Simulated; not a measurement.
## From PBE to G0W0: PtSe2/PtSe2 (1T bilayer)

How far does one-shot GW move the PBE gap of PtSe2/PtSe2 (1T bilayer)?

Main program and level: unnamed code; PBE, then G0W0 on it, plane waves, PAW.

### Step 1. The starting structure

The cell holds 6 atoms: 2 Pt and 4 Se. Its edges and angles: a = 3.722 Å, b = 3.722 Å, c = 39.000 Å, α = 90.0°, β = 90.0°, γ = 120.0°. Regions: layer 1 (PtSe2), 3 atoms (1 Pt and 2 Se); layer 2 (PtSe2), 3 atoms (1 Pt and 2 Se). Vacuum lies along c.

The structure was relaxed with PBE-D3(BJ). The runs that relaxed it are not among those shown. Spin-orbit coupling is left out unless a step names it. The default PAW set here is soft_2. Its files were made with PBE. The Coulomb interaction is cut off across the vacuum.

### Step 2. Bands along the symmetry lines

The cheap functional maps the bands first; the places of the edges decide which points the dearer methods must see.

This step: DFT, PBE, plane waves, PAW.

input.yaml

```yaml
crystal:
  lattice:
    - [3.7215305215, 0.0, 0.0]
    - [-1.8607652608, 3.2229399726, 0.0]
    - [0.0, 0.0, 39.0]
  atoms:
    - { symbol: Pt, position: [0.0, 0.0, 0.4328472593] }
    - { symbol: Se, position: [0.3333333333, 0.6666666667, 0.4662618763] }
    - { symbol: Se, position: [0.6666666667, 0.3333333333, 0.3989629108] }
    - { symbol: Pt, position: [0.3333333333, 0.6666666667, 0.5671668297] }
    - { symbol: Se, position: [0.0, 0.0, 0.6010370892] }
    - { symbol: Se, position: [0.6666666667, 0.3333333333, 0.5335458039] }
  periodic: [true, true, false]
kpoints:
  mp_grid: { grid: [6, 6, 1] }
  band_path:
    path:
      - [0, 0, 0]
      - [0.5, 0, 0]
      - [0.3333333333333, 0.3333333333333, 0]
      - [0, 0, 0]
    npoints: 10
hamiltonian:
  xc: pbe
scf:
  occupations: { method: fermi_dirac, width: 0.02 }
  n_extra_bands: 6
output:
  eigenvalues: true
  write_density: true
  write_potential: true
  elf: true
  volumetric_format: npy
```

Command:

```bash
> dft run input.yaml --threads 8 --pin off --max-ram 17510MiB --backend cpu --events-out ev --progress --plain --runs-dir out
```

Numbers of over 12 decimals in the logs are rounded to 6 here.

Output:

```text
scf.n_extra_bands = 6 over 50 filled bands (N_el = 100.0): the run solves 56 bands
Engine: dft, aarch64-unknown-linux-gnu
Pseudopotentials: kind: paw
Pseudopotential: Pt, paw, valence charge 18, recommended cutoff 420 eV (normal), Pt.paw
Pseudopotential: Se, paw, valence charge 16, recommended cutoff 420 eV (normal), Se.paw
Functional definition: PBE
  parameter kappa = 0.804
  parameter beta = 0.066725
  exchange = pbe_x(kappa = kappa, mu = beta*pi^2/3)
  correlation = pbe_c(beta = beta)
Crystal: 6 atoms, lattice volume = 467.777 Å³
Basis set: ecut = 420 eV, 9215 PW (Γ)
Bands: 56, of which v1, the nominal top of the filled ones, is band 50 counted from 1 (49 counted from 0)
Symmetry: 6 space group operations
Space group: P3m1 (ITA 156), of the structure as read, at distance tolerance 7.8e-5 Å
k-points: 7 of 36 (time reversal used)
Non-local potential: Pt, projectors of the file, l = 0: 3, l = 1: 2, l = 2: 2, l = 3: 1
Non-local potential: Se, projectors of the file, l = 0: 2, l = 1: 2, l = 2: 3, l = 3: 1
PAW form: soft (Blöchl's): semilocal exchange-correlation on the pseudo side does not see the compensation charge
PAW one-centre angular grid: Pt, 590 points (default); XC on 64 Gauss nodes
PAW one-centre angular grid: Se, 590 points (default); XC on 64 Gauss nodes
Initial density: superposition of atomic densities (neutral atoms: chi_scale 0, normalization atom), corrected by the library's trained network
Initial wavefunctions: pseudopotential atomic-orbital guess
Functional: x = pbe(κ = 0.804, μ = 0.219515), c = pbe(β = 0.066725)
SCF iter   1: F=—  HF=-46924.644596 eV  |F-HF|=—  |Δ(HF+E_count)|=         —  Δρ=1.60e-3  dr2=2.84e-2  ethr=1.77e-3  ⟨swp⟩=13.4  Hψ=2289  notcnv=0
preconditioner: auto → Resta (q_TF=auto, 2.110 Å⁻¹)  ε∞=3.0  [insulator: Δε(μ)=0.892 eV  Ē_g=8.021 eV  σ=0.020 eV  W_gap=1.00  n_scr=92 (ndim 8)  ℏωp=11.4 eV  f_vac=0.715  D(μ)=0.00/eV (n_scr^D=0)  ε∞_Penn≈3.0  vacuum switching on, ρ_ref=4.7e-3 e/Å³]
SCF iter   2: F=—  HF=-46924.644555 eV  |F-HF|=—  |Δ(HF+E_count)|=   4.08e-5  Δρ=1.25e-3  dr2=8.27e-2  ethr=2.84e-5  ⟨swp⟩=4.1  Hψ=891  notcnv=0  defer=10
SCF iter   3: F=—  HF=-46924.641007 eV  |F-HF|=—  |Δ(HF+E_count)|=   3.55e-3  Δρ=6.57e-4  dr2=1.63e-2  ethr=2.84e-5  ⟨swp⟩=3.7  Hψ=581  notcnv=0  defer=10
SCF iter   4: F=—  HF=-46924.640428 eV  |F-HF|=—  |Δ(HF+E_count)|=   5.78e-4  Δρ=3.72e-4  dr2=8.53e-4  ethr=1.63e-5  ⟨swp⟩=2.1  Hψ=571  notcnv=0  defer=10
SCF iter   5: F=—  HF=-46924.640529 eV  |F-HF|=—  |Δ(HF+E_count)|=   1.01e-4  Δρ=1.37e-4  dr2=2.47e-4  ethr=8.53e-7  ⟨swp⟩=2.9  Hψ=598  notcnv=0  defer=10
SCF iter   6: F=—  HF=-46924.640546 eV  |F-HF|=—  |Δ(HF+E_count)|=   1.68e-5  Δρ=5.64e-5  dr2=3.70e-5  ethr=2.47e-7  ⟨swp⟩=2.9  Hψ=566  notcnv=0  defer=10
SCF iter   7: F=—  HF=-46924.640661 eV  |F-HF|=—  |Δ(HF+E_count)|=   1.15e-4  Δρ=2.90e-5  dr2=4.32e-6  ethr=3.70e-8  ⟨swp⟩=2.7  Hψ=562  notcnv=0  defer=10
SCF iter   8: F=—  HF=-46924.640665 eV  |F-HF|=—  |Δ(HF+E_count)|=   4.51e-6  Δρ=1.25e-5  dr2=1.29e-6  ethr=4.32e-9  ⟨swp⟩=3.0  Hψ=675  notcnv=0  defer=10
SCF iter   9: F=—  HF=-46924.640666 eV  |F-HF|=—  |Δ(HF+E_count)|=   7.46e-7  Δρ=5.40e-6  dr2=1.97e-7  ethr=1.29e-9  ⟨swp⟩=3.0  Hψ=579  notcnv=0  defer=10
SCF iter  10: F=-46924.640666 eV  HF=-46924.640666 eV  |F-HF|=3.67e-8  |Δ(HF+E_count)|=   2.31e-7  Δρ=1.76e-6  dr2=1.36e-8  ethr=1.00e-10  ⟨swp⟩=13.0  Hψ=1189  notcnv=0
SCF 1 converged in 10 iterations: F = -46924.640666 eV  dr2 = 1.36e-8
  greatest PAW one-centre occupation: 1.000 electrons in one spin orbital (limit 2), on the Pt atom at site 0 (counted from 0), in its partial waves of l = 0
NSCF: frozen V_eff on 31 k-points
WARN: The output density's exchange-correlation potential varies sharply where the density is thin. Do not read a vacuum level from v_tot or v_xc, or from such a field of the output density. On a cell that repeats whose density bears no net charge and no dipole along the vacuum's axis use v_es (v_loc + v_h of the components); under efield.dipole_correction with no amplitude use v_es + v_field, which holds any externa [...]
SCF converged after 10 iterations
Free energy (F): -46924.640666 eV
Harris-Foulkes:  -46924.640666 eV  (|F-HF|=3.67e-8)
Internal energy: -46924.640666 eV  (E = F + TS)
E sigma→0 (E₀):  -46924.640666 eV
Fermi energy:    -4.721363 eV
--- Per-component energies (eV) ---
  E_band       = -3699.423987
  E_kinetic    = 1747.617334
  E_local      = -500886.989150  (includes V_loc(G=0)·N_el)
  E_nonlocal   = -1981.435549
  E_hartree    = 249062.945712
  E_xc         = -940.262715
  E_vxc        = -998.246246  (∫ρ·V_xc dr)
  E_paw        = -26555.576918  (= ΣΔE_a)
  E_vpaw       = 293.743049  (= ΣTr[D̂ρ^β])
  E_aug_tail   = -0.001952  (compensation charges beyond the density's cutoff)
  E_ewald      = 232629.062573
  E_smearing   = -0.000000  (= −TS)
  E_closure    = -0.000000  (closes the sum)
  Σ components = -46924.640666   (vs F -46924.640666, Δ=0.00e0)
--- Band table (eV; the first three rows and the last of 7) ---
  k-point 0: bands = [... 46 lower, -5.8947, -5.6521, -5.6521, -5.2807, -2.9323, -2.9323, -2.6342, -2.6342, ... 2 higher]
  k-point 1: bands = [... 46 lower, -5.9731, -5.8557, -5.6989, -5.1622, -4.0495, -3.7266, -3.2893, -2.8974, ... 2 higher]
  k-point 2: bands = [... 46 lower, -6.7248, -6.4762, -6.4541, -6.0537, -4.1697, -3.4042, -3.3954, -2.8880, ... 2 higher]
  k-point 6: bands = [... 46 lower, -6.9152, -6.7134, -6.5378, -6.5266, -4.3020, -3.9970, -3.8878, -3.3527, ... 2 higher]
```

Run time: 7.3 s. Hardware: 8 threads of Arm Neoverse V2, shared host; peak memory 1.6 GiB.

Reading the cycles: dr2 is the Hartree energy of the density residual (eV), the measure of convergence; HF is the Harris–Foulkes estimate of the energy, which meets the free energy F at convergence.

Numbers from this step:

| Item | Value |
| --- | --- |
| filled bands | 50 |
| gap | 0.4415 eV |
| valence top at | k = (0.067, 0.067, 0.000) |
| conduction bottom at | k = (0.250, 0.000, 0.000) |
| least direct gap | 1.077 eV |
| cell height | 39.00 Å |
| thickness between outer atoms | 7.881 Å |
| ionisation potential (top face) | 4.901 eV |
| electron affinity (top face) | 4.460 eV |

The gap is indirect, with the least direct gap 0.64 eV higher.

Electronic bands along the path, in eV, zero at the top of the highest nominally filled band:

| point | band 47 | band 48 | band 49 | band 50 | band 51 | band 52 | band 53 | band 54 |
| --- | --- | --- | --- | --- | --- | --- | --- | --- |
| Γ | -0.95 | -0.70 | -0.70 | -0.33 | 2.02 | 2.02 | 2.32 | 2.32 |
| halfway | -1.30 | -1.09 | -1.02 | -0.72 | 0.44 | 1.34 | 1.54 | 1.99 |
| M | -2.65 | -2.46 | -2.37 | -1.96 | 1.52 | 1.63 | 1.75 | 2.20 |
| halfway | -2.09 | -1.98 | -1.75 | -1.60 | 0.94 | 1.13 | 1.53 | 1.78 |
| K | -1.97 | -1.76 | -1.59 | -1.58 | 0.65 | 0.95 | 1.06 | 1.60 |
| halfway | -1.56 | -1.31 | -0.92 | -0.65 | 0.76 | 0.92 | 1.18 | 1.76 |
| Γ | -0.95 | -0.70 | -0.70 | -0.33 | 2.02 | 2.02 | 2.32 | 2.32 |

Electrostatic potential energy in the ca plane at fractional y = 0.000, with atoms of Pt and Se within 0.2 Å of it. With pseudopotentials it is smooth inside the atoms' cores, unlike the true potential.

Ten even steps from '0' (-44 eV) to '9' (0 eV), each cell a mean:
```
99999999999999999999860000389999999999964665
99999999999999999999973002689999999999985444
99999999999999999999987667889999999998888777
99999999999999999998888888888999988888888899
99999999999999999998788998878899987777778999
99999999999999999998888998888899988887788999
99999999999999999999888888888999998888888888
99999999999999999999986325789999999999986556
99999999999999999999971000589999999999974554
99999999999999999999850000389999999999864675
```
Columns run along c (16.0 Å, from fractional 0.21 to 0.62 of the cell; values clipped at the 3rd and 97th percentile), rows up along a (3.7 Å). Atoms in or near the plane, at fractional coordinates: Pt at (0.43, 0.00), Se at (0.60, 0.00).

ELF in the ca plane at fractional y = 0.000, with atoms of Pt and Se within 0.2 Å of it. It is the smooth field of the valence electrons, not physical close to the nuclei.

Ten even steps from '0' (0.00) to '9' (0.81), each cell a mean:
```
00000000000000000001347887532000000001377448
00000000000000000012334665332100011111368889
00000000000000001245543333454310134432246888
00000000000000013677764224677521367753333444
00000000000000125788764223677631478864333211
00000000000000124678764224677621478863333322
00000000000000012456654333566411256643335676
00000000000000000123433554343200122222258999
00000000000000000001336776432100000001378779
00000000000000000001358888632000000001377328
```
Columns run along c (16.0 Å, from fractional 0.21 to 0.62 of the cell), rows up along a (3.7 Å). Atoms in or near the plane, at fractional coordinates: Pt at (0.43, 0.00), Se at (0.60, 0.00).

### Step 3. The quasiparticle correction

Now the one-shot GW correction: screening in the RPA, then the self-energy of the levels asked for.

This step: G0W0 on PBE, plane waves, PAW.

input.yaml, the sections that differ from step 2:

```yaml
kpoints:
  mp_grid: { grid: [6, 6, 1] }
scf:
  occupations: { method: fixed }
  convergence: { dr2_threshold: 1.0e-10 }
gw:
  n_empty_bands: 689
  ecut_chi: 75.0
  qp_bands: [v2, c2]
  qp_kpoints: band_edges
  screening: { model: contour_deformation }
# crystal, hamiltonian: as in step 2
# output: removed
```

Output:

```text
[...]
Crystal: 6 atoms, lattice volume = 467.777 Å³
Basis set: ecut = 420 eV, 9215 PW (Γ)
Bands: 60, of which v1, the nominal top of the filled ones, is band 50 counted from 1 (49 counted from 0)
Symmetry: 6 space group operations
[...]
k-points: 7 of 36 (time reversal used)
[...]
SCF iter   1: F=—  HF=-46924.644257 eV  |F-HF|=—  |Δ(HF+E_count)|=         —  Δρ=1.60e-3  dr2=2.86e-2  ethr=1.77e-3  ⟨swp⟩=7.3  Hψ=1803  notcnv=0  defer=52
[...]
SCF iter  15: F=-46924.640666 eV  HF=-46924.640666 eV  |F-HF|=2.91e-11  |Δ(HF+E_count)|=  5.82e-11  Δρ=3.52e-8  dr2=1.69e-11  ethr=1.00e-12  ⟨swp⟩=22.4  Hψ=2451  notcnv=0
SCF 1 converged in 15 iterations: F = -46924.640666 eV  dr2 = 1.69e-11
[...]
NSCF: frozen V_eff on 7 k-points
G₀W₀ screening: q 1/7
[... further progress lines ...]
SCF converged after 15 iterations
Free energy (F): -46924.640666 eV
[...]
Internal energy: -46924.640666 eV  (E = F + TS)
E sigma→0 (E₀):  -46924.640666 eV
Fermi energy:    -5.162324 eV
[...]
--- Band table (eV; the first three rows and the last of 7) ---
  k-point 0: bands = [... 46 lower, -5.8948, -5.6522, -5.6522, -5.2808, -2.9324, -2.9324, -2.6343, -2.6343, ... 6 higher]
  k-point 1: bands = [... 46 lower, -5.9732, -5.8558, -5.6990, -5.1623, -4.0495, -3.7267, -3.2894, -2.8975, ... 6 higher]
  k-point 2: bands = [... 46 lower, -6.7249, -6.4763, -6.4541, -6.0537, -4.1698, -3.4043, -3.3955, -2.8881, ... 6 higher]
  k-point 6: bands = [... 46 lower, -6.9153, -6.7135, -6.5379, -6.5267, -4.3021, -3.9971, -3.8879, -3.3528, ... 6 higher]
  ° read free of the cell's end (the report's vacuum.weakly_bound_levels)
  °? not known for the slab's own: over its row's bound_up_to_ev there, or no deeper under its free states than its continued_xc_part_ev in size
--- G₀W₀: contour deformation, 7 samples at zero and on the imaginary axis and 1 off it, 36 q-points, 689 empty bands' worth ---
  eigenvalues of the whole cell's RPA ε∞ on this k-mesh (on a slab, of 1 + 4πα/V) = 1.2480, 6.2910, 6.2910; static W/v taken at q = 0 is 0.334682
  bands read: the sum over 739 bands ends inside a degenerate multiplet in 1 slot, whose members it reads at an even weight; the widest, k=0: bands 739 to 740 (counted from 1) at 1/2 each
  gw.qp_kpoints: band_edges: 6 of 7 stored k-points solved, in 1 pass; an edge of the gap read off the rows below is read off those points alone
    valence top: of the k-points left out ik 3 came nearest to being solved in a further pass, in band 50 (counted from 1, as in the quasiparticle table): it holds the edge there only if its correction is more favourable than any solved in that band by at least 1.751 eV; those differ by 0.085 eV
    conduction bottom: of the k-points left out ik 3 came nearest to being solved in a further pass, in band 51 (counted from 1, as in the quasiparticle table): it holds the edge there only if its correction is more favourable than any solved in that band by at least 0.818 eV; those differ by 0.072 eV
    ik  band        ε_KS         Σx   Σc(E_QP)       V_xc       Z   E_QP_lin       E_QP  E_QP is
     0    49     -5.6522   -17.6768     1.3170   -16.1314  0.7167    -5.8826    -5.8806  root
     0    50     -5.2808   -16.5167     0.8399   -15.4801  0.7193    -5.4788    -5.4775  root
     0    51     -2.9324   -17.0699    -2.8588   -20.3588  0.6920    -2.4917    -2.5023  root
     0    52     -2.9324   -17.0699    -2.8588   -20.3588  0.6920    -2.4917    -2.5023  root
     1    49     -5.6990   -19.4329     1.7095   -17.4986  0.7163    -5.9259    -5.9239  root
     1    50     -5.1623   -19.0766     1.1847   -17.7483  0.7202    -5.3066    -5.3060  root
     1    51     -4.0495   -16.4820    -2.4452   -19.2856  0.7229    -3.6864    -3.6912  root
     1    52     -3.7267   -16.0566    -2.6552   -19.0826  0.7171    -3.3487    -3.3559  root
     2    49     -6.4541   -21.1870     2.4065   -18.5345  0.7015    -6.7024    -6.7002  root
     2    50     -6.0537   -20.5186     2.1523   -18.1379  0.7036    -6.2845    -6.2821  root
     2    51     -4.1698   -17.0226    -2.5554   -19.9769  0.7191    -3.7648    -3.7710  root
     2    52     -3.4043   -16.1139    -3.0424   -19.5573  0.6940    -2.9978    -3.0034  root
     4    49     -5.8697   -19.2168     1.8499   -17.1138  0.7083    -6.1254    -6.1228  root
     4    50     -5.6029   -20.3814     1.8104   -18.3787  0.7144    -5.7966    -5.7952  root
     4    51     -4.1938   -15.9369    -2.6512   -18.9622  0.7210    -3.8143    -3.8197  root
     4    52     -4.0268   -16.3633    -2.7086   -19.4725  0.7185    -3.6196    -3.6263  root
     5    49     -6.4077   -22.2969     2.6941   -19.3582  0.6979    -6.6551    -6.6522  root
     5    50     -6.2538   -22.5083     2.6442   -19.6381  0.7008    -6.4824    -6.4799  root
     5    51     -4.1642   -16.2866    -2.6908   -19.3604  0.7186    -3.7755    -3.7813  root
     5    52     -3.8480   -16.1929    -2.8879   -19.4818  0.7114    -3.4386    -3.4470  root
     6    49     -6.5379   -24.5291     3.2295   -21.0795  0.6953    -6.7604    -6.7579  root
     6    50     -6.5267   -24.6000     3.2799   -21.0958  0.6910    -6.7535    -6.7510  root
     6    51     -4.3021   -16.6256    -2.7485   -19.7841  0.7187    -3.8855    -3.8921  root
     6    52     -3.9971   -15.9020    -2.9907   -19.2842  0.7124    -3.5986    -3.6057  root
```

Run time: 11 min. Hardware: 8 threads; peak memory 14 GiB; 86 min of CPU time.

This step gave:

```yaml
bands_summed: 739
plane_waves_in_the_screening_matrix: 721
q_points_in_the_mesh: 36
g0w0_gap_on_the_mesh: 1.414 eV
k_of_the_valence_top: 0, 0.1667, 0
k_of_the_conduction_bottom: 0.3333, 0.3333, 0
starting_gap_on_the_mesh: 0.8602 eV
z_at_the_valence_top: 0.7202
z_at_the_conduction_bottom: 0.7187
least_direct_g0w0_gap_on_the_computed_points: 1.615 eV
```

The gap on the mesh goes from 0.86 eV to 1.41 eV, a correction of +0.55 eV. Between the two edge states, bare exchange in place of the xc potential would open the gap by 4.49 eV, and correlation takes back 3.93 eV. The start differs from the 0.44 eV found before because this mesh misses an edge.

Limits: finite bands, cutoff and mesh; coarse mesh for a sheet; no spin polarisation; d states lean on the start; no spin-orbit coupling. v1 is the top filled band, c1 the lowest empty one. Levels before and after the correction, in eV, zero at the valence-band top of each column:

```csv
,conduction bottom,valence top
Kohn-Sham,0.86,0.00
G0W0,1.41,0.00
```

```
                        level  occupation  energy (eV)
Kohn-Sham      (0 0.167 0) v2           2       -0.537
Kohn-Sham      (0 0.167 0) v1           2        0.000
Kohn-Sham      (0 0.167 0) c1           0        1.113
Kohn-Sham      (0 0.167 0) c2           0        1.436
Kohn-Sham  (0.333 0.333 0) v2           2       -1.376
Kohn-Sham  (0.333 0.333 0) v1           2       -1.364
Kohn-Sham  (0.333 0.333 0) c1           0        0.860
Kohn-Sham  (0.333 0.333 0) c2           0        1.165
     G0W0      (0 0.167 0) v2           2       -0.618
     G0W0      (0 0.167 0) v1           2        0.000
     G0W0      (0 0.167 0) c1           0        1.615
     G0W0      (0 0.167 0) c2           0        1.950
     G0W0  (0.333 0.333 0) v2           2       -1.452
     G0W0  (0.333 0.333 0) v1           2       -1.445
     G0W0  (0.333 0.333 0) c1           0        1.414
     G0W0  (0.333 0.333 0) c2           0        1.700
```

(Part 1 of 2 ends here.)

[Paths, hosts, dates, memory and timing lines, banners, echoed tables and standing remarks are left out of the program output.]

[Logs are printed without paths, hosts, clocks, repeated set-up lines and the standing remarks that a program may print on its own settings, such as how far it seeks lower states.]

[Runs of the session that timed out or met a known fault of the program may be left out.]

[Cells called generated may have been cut or substituted from an entry of the Crystallography Open Database or the Materials Project.]

[Hosts, paths, dates, database ids (printed as entryN), source tags and the programs' standing remarks are cut or masked in the printed files.]
